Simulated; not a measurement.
# SiC/Be2C/MgB2: a contact from a semiconductor to a metal

Aim: where the metal's Fermi level sits in the semiconductor's gap in SiC/Be2C/MgB2, and what the stack passes. The semiconductor is SiC zinc blende(111), undoped, with its far face capped by hydrogen, and the metal is MgB2 AlB2(0001), with Be2C fluorite(111) between them (whole trilayers). After relaxation the nearest pair at the metal is Mg–Be at 2.72 Å, at a slant. The common net has a side of 3.097 Å, which strains the semiconductor by +0.0 %, the layer between by +1.1 % and the metal by +0.9 %, against typed lattice constants near PBE's. The first steps treat the bulk crystals alone.

Method: PBE DFT, plane waves, PAW files, in the first sound run; inputs show where later runs differ.

This is a report of a sequence of runs, with most program output left out.

### Step 1. The starting structure

It takes space group F-43m (No. 216, cubic). The conventional cell has a = 4.380 Å, b = 4.380 Å, c = 4.380 Å, α = 90.00°, β = 90.00°, γ = 90.00°. Nearest to Si lie 4 C at 1.90 Å. Nearest to C lie 4 Si at 1.90 Å. Farther neighbours are not listed.

### Step 2. The strained electrode, 6 atoms, electrode SiC zinc blende(111)

The electrode is held to the junction's net and relaxed along the normal; its spacing is used for the ideal lead layers.

input.yaml

```yaml
crystal:
  lattice:
    - [3.097, 0.0, 0.0]
    - [-1.5485, 2.6820806755, 0.0]
    - [0.0, 0.0, 7.5866014998]
  atoms:
    - { symbol: Si, position: [0.0, 0.0, 0.0] }
    - { symbol: C, position: [0.0, 0.0, 0.25] }
    - { symbol: Si, position: [0.3333333333, 0.6666666667, 0.3333333333] }
    - { symbol: C, position: [0.3333333333, 0.6666666667, 0.5833333333] }
    - { symbol: Si, position: [0.6666666667, 0.3333333333, 0.6666666667] }
    - { symbol: C, position: [0.6666666667, 0.3333333333, 0.9166666667] }
kpoints:
  mp_grid: { grid: [12, 12, 4] }
scf:
  occupations: { method: fermi_dirac, width: 0.1 }
  max_iter: 150
hamiltonian:
  xc: pbe
relax:
  f_tol: 0.01
  max_steps: 40
  cell: { fix: [a, b, angles] }
```

The run is started by

```sh
dft run input.yaml --threads 4 --pin off --max-ram 16384MiB --backend cpu --events-out ev --progress --plain --runs-dir out
```

Wall time 5.6 s (4 threads of Arm Neoverse V2, shared host); peak memory 0.43 GiB.

Little changed from the start: no atom moved by 0.005 Å and no cell edge by 0.1 %.

This step gave:

| Quantity | Value |
| --- | --- |
| free energy | -2661.4807 eV |
| Fermi energy | 10.07 eV |
| pressure | -0.01165 GPa |

### Step 3. Layer spacing of the electrode, 3 atoms, electrode MgB2 AlB2(0001)

System of this step: MgB2. The structure is hexagonal, space group P6/mmm (No. 191). Conventional cell: a = 3.097 Å, b = 3.097 Å, c = 3.508 Å, α = 90.00°, β = 90.00°, γ = 120.00°. Mg has 12 B at 2.50 Å nearest. B has 3 B at 1.79 Å and 6 Mg at 2.50 Å nearest. Farther neighbours are not listed.

input.yaml, the sections that differ from step 2:

```yaml
crystal:
  lattice:
    - [3.097, 0.0, 0.0]
    - [-1.5485, 2.6820806755, 0.0]
    - [0.0, 0.0, 3.5082680782]
  atoms:
    - { symbol: Mg, position: [0.0, 0.0, 0.0] }
    - { symbol: B, position: [0.3333333333, 0.6666666667, 0.5] }
    - { symbol: B, position: [0.6666666667, 0.3333333333, 0.5] }
kpoints:
  mp_grid: { grid: [12, 12, 9] }
# scf, hamiltonian, relax: as in step 2
```

Wall time 1.2 s (4 threads); peak memory 0.32 GiB; 3.9 s of CPU time.

The steps of the relaxation:

```
step  energy less that of the first step (eV)  largest force component (eV/Å)  pressure (GPa)  volume (Å³)
   1                                   0.0000                          0.0000           -1.87        29.14
   2                                   0.0000                          0.0000           -2.04        29.19
  3*                                  -0.0001                          0.0000           -2.04        29.19
```

Relaxation steps marked * repeat the geometry before them on a plane-wave basis chosen anew for their cell, so energy and pressure can jump there.

The run keeps the 24 symmetry operations that it works with, so distortions that break them were not tested.

```
conventional cell, symmetrised  before  after  change
                         a (Å)   3.097  3.097  -0.0 %
                         b (Å)   3.097  3.097  -0.0 %
                         c (Å)   3.508  3.514  +0.2 %
              volume (Å³/atom)    9.71   9.73  +0.2 %
```

Final coordinates:

```xyz
3
Lattice="3.0970 0.0000 0.0000 -1.5485 2.6821 0.0000 0.0000 0.0000 3.5138" Properties=species:S:1:pos:R:3 pbc="T T T"
Mg    0.0000    0.0000    0.0000
B     0.0000    1.7881    1.7569
B     1.5485    0.8940    1.7569
```

Numbers from this step:

* free energy: -2236.0316 eV
* Fermi energy: 9.130 eV
* pressure: -2.039 GPa

The cell grew by 0.2 % in volume.

### Step 4. Relaxing the interfaces

System of this step: SiC/Be2C/MgB2. The cell holds 23 atoms: 6 C, 3 Si, 6 Be, 3 Mg, 4 B and 1 H. Its edges and angles: a = 3.097 Å, b = 3.097 Å, c = 37.676 Å, α = 90.0°, β = 90.0°, γ = 120.0°. Vacuum lies along c.

The bonds at the contact set its dipole, and with it the barrier heights, so the interface is relaxed first in a short slab. The dipole correction removes the field between the unlike outer faces.

input.yaml

```yaml
crystal:
  lattice:
    - [3.097, 0.0, 0.0]
    - [-1.5485, 2.6820806755, 0.0]
    - [0.0, 0.0, 37.6756679868]
  atoms:
    - { symbol: C, position: [0.0, 0.0, 0.2123386373] }
    - { symbol: Si, position: [0.33333333, 0.66666667, 0.2291191438] }
    - { symbol: C, position: [0.33333333, 0.66666667, 0.2794606633] }
    - { symbol: Si, position: [0.66666667, 0.33333333, 0.2962411698] }
    - { symbol: C, position: [0.66666667, 0.33333333, 0.3465826893] }
    - { symbol: Si, position: [0.0, 0.0, 0.3633631958] }
    - { symbol: Be, position: [0.33333333, 0.66666667, 0.3935942413] }
    - { symbol: C, position: [0.66666667, 0.33333333, 0.4100491081] }
    - { symbol: Be, position: [0.0, 0.0, 0.4265039749] }
    - { symbol: Be, position: [0.66666667, 0.33333333, 0.4594137085] }
    - { symbol: C, position: [0.0, 0.0, 0.4758685753] }
    - { symbol: Be, position: [0.33333333, 0.66666667, 0.4923234421] }
    - { symbol: Be, position: [0.0, 0.0, 0.5252331757] }
    - { symbol: C, position: [0.33333333, 0.66666667, 0.5416880425] }
    - { symbol: Be, position: [0.66666667, 0.33333333, 0.5581429093] }
    - { symbol: Mg, position: [0.0, 0.0, 0.6014261469] }
    - { symbol: B, position: [0.33333333, 0.66666667, 0.6479849509] }
    - { symbol: B, position: [0.66666667, 0.33333333, 0.6479849509] }
    - { symbol: Mg, position: [0.0, 0.0, 0.6945437548] }
    - { symbol: B, position: [0.33333333, 0.66666667, 0.7411025588] }
    - { symbol: B, position: [0.66666667, 0.33333333, 0.7411025588] }
    - { symbol: Mg, position: [0.0, 0.0, 0.7876613627] }
    - { symbol: H, position: [0.0, 0.0, 0.1831420747] }
kpoints:
  mp_grid: { grid: [8, 8, 1] }
scf:
  occupations: { method: fermi_dirac, width: 0.1 }
  max_iter: 150
hamiltonian:
  xc: pbe
efield:
  axis: 3
  dipole_correction: true
relax:
  f_tol: 0.04
  max_steps: 60
output:
  forces: true
```

Wall time 39 s (4 threads); peak memory 0.84 GiB.

Step by step:

```
step  energy less that of the first step (eV)  largest force component (eV/Å)
   1                                   0.0000                          4.4621
   2                                  -2.0933                          3.5256
   3                                  -3.2297                          1.4239
   4                                  -3.6795                          0.5993
   5                                  -3.8794                          0.2898
   6                                  -3.9678                          0.1100
   7                                  -3.9741                          0.1662
   8                                  -3.9792                          0.0568
   9                                  -3.9797                          0.0293
```

The run keeps the 6 symmetry operations that it works with, so distortions that break them were not tested.

The atoms that moved most (Å):

```
atom     dx     dy      dz  length
 Si6  0.000  0.000  -0.870   0.870
 Si4  0.000  0.000  -0.860   0.860
 Si2  0.000  0.000  -0.859   0.859
  C3  0.000  0.000  -0.858   0.858
  C5  0.000  0.000  -0.854   0.854
 H23  0.000  0.000  -0.828   0.828
  C1  0.000  0.000  -0.823   0.823
Mg16  0.000  0.000   0.633   0.633
```

Numbers from this step:

* free energy: -10381.3707 eV
* Fermi energy: 5.046 eV

The largest force component on a free atom ends at 0.029 eV/Å. At one or more of this run's solves the program warned of density in the dipole ramp over its bound, where dipole, forces and levels can be off.

### Step 5. The contact's transmission, atomic planes in the barrier 6, gap between the electrodes 7.94 Å

This step: PBE DFT, plane waves, PAW files; ballistic transmission by layer matching between semi-infinite leads.

System of this step: SiC/Be2C/MgB2. The cell holds 39 atoms: 9 C, 7 Si, 4 Be, 6 Mg, 12 B and 1 H. Cell: a = 3.097 Å, b = 3.097 Å, c = 57.977 Å, α = 90.0°, β = 90.0°, γ = 120.0°. Regions: left electrode, 14 atoms (7 C and 7 Si); barrier, 6 atoms (4 Be and 2 C); right electrode, 18 atoms (6 Mg and 12 B). Vacuum lies along c.

The semiconductor is one lead and the metal the other. The lead's open channels mark its band edges against the Fermi level.

input.yaml

```yaml
crystal:
  lattice:
    - [3.097, 0.0, 0.0]
    - [-1.5485, 2.6820806755, 0.0]
    - [0.0, 0.0, 57.9771752106]
  atoms:
    - { symbol: C, position: [0.66666667, 0.33333333, 0.1397101527] }
    - { symbol: Si, position: [0.0, 0.0, 0.15061288] }
    - { symbol: C, position: [0.0, 0.0, 0.183325117] }
    - { symbol: Si, position: [0.33333333, 0.66666667, 0.1942278444] }
    - { symbol: C, position: [0.33333333, 0.66666667, 0.2269400814] }
    - { symbol: Si, position: [0.66666667, 0.33333333, 0.2378428088] }
    - { symbol: C, position: [0.66666667, 0.33333333, 0.2705550458] }
    - { symbol: Si, position: [0.0, 0.0, 0.2814577731] }
[... 27 atom lines left out ...]
    - { symbol: Mg, position: [0.66666667, 0.33333333, 0.8489598283] }
    - { symbol: B, position: [0.0, 0.0, 0.879262831] }
    - { symbol: B, position: [0.33333333, 0.66666667, 0.879262831] }
    - { symbol: H, position: [0.66666667, 0.33333333, 0.120737169] }
kpoints:
  mp_grid: { grid: [12, 12, 1] }
scf:
  occupations: { method: fermi_dirac, width: 0.1 }
  max_iter: 150
hamiltonian:
  xc: pbe
efield:
  axis: 3
  dipole_correction: true
output:
  transmission:
    kmesh: [18, 18]
    e_range: [-2.5, 2.5]
    de: 0.05
    leads: [[5, 7], [29, 32]]
  dos: { projected: true, e_range: [-6, 5], de: 0.05 }
  write_potential: true
  write_density: true
  volumetric_format: npy
  elf: true
```

It took 2.1 min on 4 threads; peak memory 2.3 GiB.

Numbers from this step:

```yaml
free_energy: -20512.1269 eV
fermi_energy: 6.260 eV
level_to_which_the_leads_are_filled: 0 eV from the Fermi level
transmission_at_the_fermi_level_a_spin_zone_mean: 0
channels_of_the_lower_lead: 0
channels_of_the_upper_lead: 0.7901
potential_step_in_the_lower_lead: 7.7 meV
potential_step_in_the_upper_lead: 62 meV
```

One spin. Transmission, zone mean against energy, zero at the Fermi level:

```
energy (eV)  transmission, zone mean
      -2.50                    0.366
      -2.35                    0.374
      -2.25                    0.357
      -2.10                    0.300
      -1.95                    0.152
      -1.80                   0.0506
      -1.70                   0.0243
      -1.55                  0.00390
      -1.40                   6.6e-5
      -1.30                   2.4e-6
      -1.15                   1.2e-5
      -1.00                        0
      -0.90                        0
      -0.75                        0
      -0.60                        0
      -0.45                        0
      -0.35                        0
      -0.20                        0
      -0.05                        0
       0.00                        0
       0.05                        0
       0.20                        0
       0.35                        0
       0.45                   6.0e-4
       0.60                  0.00331
       0.75                  0.00920
       0.90                   0.0149
       1.00                   0.0195
       1.15                   0.0236
       1.30                   0.0259
       1.40                   0.0261
       1.55                   0.0252
       1.70                   0.0231
       1.80                   0.0217
       1.95                   0.0207
       2.10                   0.0287
       2.25                   0.0311
       2.35                   0.0361
       2.50                   0.0632
```

One spin. Table of open channels, zone mean by energy, zero at the Fermi level:

```
energy (eV)  lower lead  upper lead
     -2.400        1.41       0.935
     -2.200        1.32        1.03
     -2.000        1.05       0.926
     -1.800        0.75       0.966
     -1.600       0.583       0.873
     -1.400       0.435       0.781
     -1.200       0.269       0.827
     -1.000      0.0648       0.827
     -0.800           0       0.864
     -0.600           0       0.790
     -0.400           0       0.790
     -0.200           0       0.827
      0.000           0       0.790
      0.200           0       0.753
      0.400           0       0.657
      0.600      0.0278       0.639
      0.800      0.0648       0.596
      1.000       0.120       0.577
      1.200       0.176       0.577
      1.400       0.213       0.596
      1.600       0.306       0.633
      1.800       0.343       0.636
      2.000       0.398       0.716
      2.200       0.528       0.753
      2.400       0.602       0.809
```

Projected DOS an atom over height of the atomic layer and energy from the Fermi level. Layers: H C Si C Si C Si C Si C Si C Si C Si Be C Be Be BeC Mg B2 Mg B2 Mg B2 Mg B2 Mg B2 Mg B2; projections on atoms miss part of the total, and the computed bands can run out at the top of the range; a column is the mean of 2 neighbouring layers, the last of those left over.

Ten even steps from '_' (0.000 states/eV) to '@' (0.654 states/eV), each cell a mean:
```
::++==========::....--::::..::..
--++==========::__..::::::::::..
::--==++======::____....::..::::
::::::::::::::::____--..........
..::::::::::::::____....::::....
__..........::--____........__..
____............____..____..____
______________......::..........
__________________..--........--
____________..--____::..::::::::
____________..##..__--::--::::--
______________==..__----------==
::....::....____::__--==----::==
--==++++====--__==..------------
++##%%%%####**..%%::========++==
++%%%%##%%%%**::@@::==--==------
==@@##%%##%%##::**::==--------::
==%%##%%%%%%%%::++--==--------::
++##%%######%%::**==----------::
++++**++++****::**==--::::::--..
++==++++++++**::==::--::::::::::
**==++++++++++::++--::::::::::::
```
Columns: height of the atomic layer (Å) from 7.55 to 50.1 (not evenly spaced); rows upwards: energy from the Fermi level (eV) from -6 to 5.

ELF in the ca plane at fractional y = 0.333, with atoms of C and Si and Be and Mg and H within 0.2 Å of it. It is the smooth field of the valence electrons, not physical close to the nuclei.

Ten even steps from '0' (0.00) to '9' (0.91), each cell a mean:
```
78985212478887534665431011135553111024555201
75674101587478710132110244301110144301111024
50364101674058710011110332300000232410000033
76774101587678610232210244201221144301221024
78985312478887434665432011135654101025665311
46665543346654236888654222578987521368998741
23345653234432236899754334689998632479999852
56765543357764336888643212478887411267888631
```
Columns run along c (16.0 Å, from fractional 0.39 to 0.67 of the cell), rows up along a (3.1 Å). Atoms in or near the plane, at fractional coordinates: C at (0.40, 0.67), C at (0.46, 0.67), Be at (0.49, 0.67), Mg at (0.55, 0.67), Mg at (0.61, 0.67), Mg at (0.67, 0.67).

Electrostatic potential energy in the ca plane at fractional y = 0.333, with atoms of C and Si and Be and Mg and H within 0.2 Å of it. With pseudopotentials it is smooth inside the atoms' cores, unlike the true potential.

Ten even steps from '0' (-47 eV) to '9' (11 eV), each cell a mean:
```
99999999999999999999987889999998999875568987
99999999999999999986731389999999999840027731
99999999999999999961410179999999999730016610
99999999999999999987741489999999999851037741
99999999999999999999988889999988899986578988
99999999999999999999998878999877899988899998
99999999999999999999998777898877899989999998
99999999999999999999998888999888899988889998
```
Columns run along c (16.0 Å, from fractional 0.00 to 0.28 of the cell; values clipped at the 3rd and 97th percentile), rows up along a (3.1 Å). Atoms in or near the plane, at fractional coordinates: C at (0.14, 0.67), Si at (0.24, 0.67), C at (0.27, 0.67), H at (0.12, 0.67).

Valence density in the ca plane at fractional y = 0.333, with atoms of C and Si and Be and Mg and H within 0.2 Å of it. It is the smooth field of the valence electrons, not physical close to the nuclei.

Ten steps, logarithmic in the rise over the least value, from '0' (0 e/Å³) to '9' (22 e/Å³), each cell a mean:
```
00011100012221122332100012332211111100002211
00000000011111234443100012444221011000037851
00000000011001234443100013444321001000059961
00000000011111233442100012443211111000037741
00111100012221112332100012232111111110001111
11222211112211001121100001111101122210000011
11233211112210000111110001111001122211000012
11122211112211001221100001121111122210000011
```
Columns run along c (16.0 Å, from fractional 0.29 to 0.57 of the cell), rows up along a (3.1 Å). Atoms in or near the plane, at fractional coordinates: Si at (0.37, 0.67), C at (0.40, 0.67), C at (0.46, 0.67), Be at (0.49, 0.67), Mg at (0.55, 0.67).

The semiconductor's channels close between -1.00 and +0.45 eV. In the worse lead the potential repeats within 62 meV, which the program flags as too much for a lead, so the metal lead, which has this step, is on the short side. At one or more of this run's solves the program warned of density in the dipole ramp over its bound, where dipole, forces and levels can be off.

(Part 1 of 2 ends here.)

[Logs are printed without paths, hosts, clocks, repeated set-up lines and the standing remarks that a program may print on its own settings, such as how far it seeks lower states.]

[Hosts, paths, dates, database ids (printed as entryN), source tags and the programs' standing remarks are cut or masked in the printed files.]
